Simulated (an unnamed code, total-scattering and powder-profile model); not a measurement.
**Local structure from G(r)**

The sample is crystalline Li2ZnPbS4. G(r) = 4πr[ρ(r) − ρ₀] is calculated in real space: each pair gives a Gaussian of variance (Ui + Uj)(1 − δ₂/r² + Qbroad²r²) and weight bi bj/⟨b⟩², damped by exp(−(Qdamp r)²/2) and cut at Qmax. Settings: X-ray weights (bi = Z), Uiso Pb 0.0071, Zn 0.0118, S 0.0115, Li 0.018 Å², Qmax 27 Å⁻¹, Qdamp 0.03 Å⁻¹, Qbroad 0 Å⁻¹, δ₂ 0 Å², r up to 12.0 Å.

r in Å, G in Å⁻²: 0.90 -0.5, 1.05 -0.6, 1.20 -0.7, 1.35 -0.8, 1.50 -0.8, 1.65 -0.9, 1.80 -1.0, 1.95 -1.1, 2.10 -0.9, 2.25 -0.1, 2.40 1.5, 2.55 2.1, 2.70 0.1, 2.85 -1.3, 3.00 -1.7, 3.15 -1.8, 3.30 -1.8, 3.45 -1.9, 3.60 -1.6, 3.75 0.3, 3.90 3.2, 4.05 2.4, 4.20 -0.5, 4.35 -1.1, 4.50 1.5, 4.65 3.4, 4.80 0.9, 4.95 -1.8, 5.10 -2.7, 5.25 -2.7, 5.40 -0.9, 5.55 2.0, 5.70 0.8, 5.85 -0.5, 6.00 0.1, 6.15 0.7, 6.30 -0.9, 6.45 -2.8, 6.60 -2.8, 6.75 -0.7, 6.90 4.4, 7.05 4.9, 7.20 1.0, 7.35 0.5, 7.50 -0.9, 7.65 -2.3, 7.80 0.0, 7.95 2.3, 8.10 2.2, 8.25 1.8, 8.40 0.4, 8.55 -0.7, 8.70 -0.5, 8.85 -0.3, 9.00 -1.3, 9.15 -1.3, 9.30 -2.3, 9.45 -3.4, 9.60 -2.8, 9.75 -0.6, 9.90 -0.2, 10.05 -0.9, 10.20 -1.4, 10.35 1.5, 10.50 8.5, 10.65 6.3, 10.80 1.8, 10.95 -0.1, 11.10 -1.5, 11.25 -3.6, 11.40 -3.7, 11.55 -2.3, 11.70 -2.3, 11.85 -2.2, 12.00 -1.1

Q: Which pairs make the first peaks, at what distances and how many?

| maximum (Å) | G (Å⁻²) | heaviest pairs near it |
| --- | --- | --- |
| 2.51 | 2.2 | Pb–S 2.545 Å, 4 per Pb on average; Zn–S 2.367 Å, 4 per Zn on average |
| 3.95 | 3.5 | Pb–Zn 3.933 Å, 4 per Pb on average; S–S 3.940 to 3.975 Å, 8 per S on average; Pb–Li 4.009 Å, 8 per Pb on average |

Weights bi bj/⟨b⟩² an atom pair: Pb–Pb 12.99, Pb–Zn 4.75, Pb–S 2.53, Pb–Li 0.48, Zn–Zn 1.74, Zn–S 0.93, Zn–Li 0.17, S–S 0.49, S–Li 0.09, Li–Li 0.02.

Further pairs under 3.3 Å, not among the heaviest above: S–Li 2.427 Å, 2 per S.

Below the shortest distance G follows −4πρ₀r with ρ₀ = 0.0448 Å⁻³, a slope of -0.563 Å⁻³. The cut at Qmax adds ripples of period 2π/Qmax = 0.23 Å.

The structure:

Space group I-42m (no. 121), a = 5.5626 Å, c = 11.5481 Å.

```csv
site,atom,x,y,z
2a,Pb,0,0,0
2b,Zn,1/2,1/2,0
8i,S,0.7359,0.2641,0.1272
4d,Li,0,1/2,1/4
```

The structure is made up (other elements in a known structure type) and was relaxed with DFT (PBE) in that symmetry; it need not be stable.

Cost of the run (unnamed code, cell relaxation, PBE, Li2ZnPbS4, 8 atoms, k-mesh 6×6×6, cutoff 420 eV): 62 s of wall time on 4 threads of Intel Xeon Platinum 8488C (Sapphire Rapids), shared host.

[Logs are printed without paths, hosts, clocks, repeated set-up lines and the standing remarks that a program may print on its own settings, such as how far it seeks lower states.]

[A formula made up here can match a known compound.]
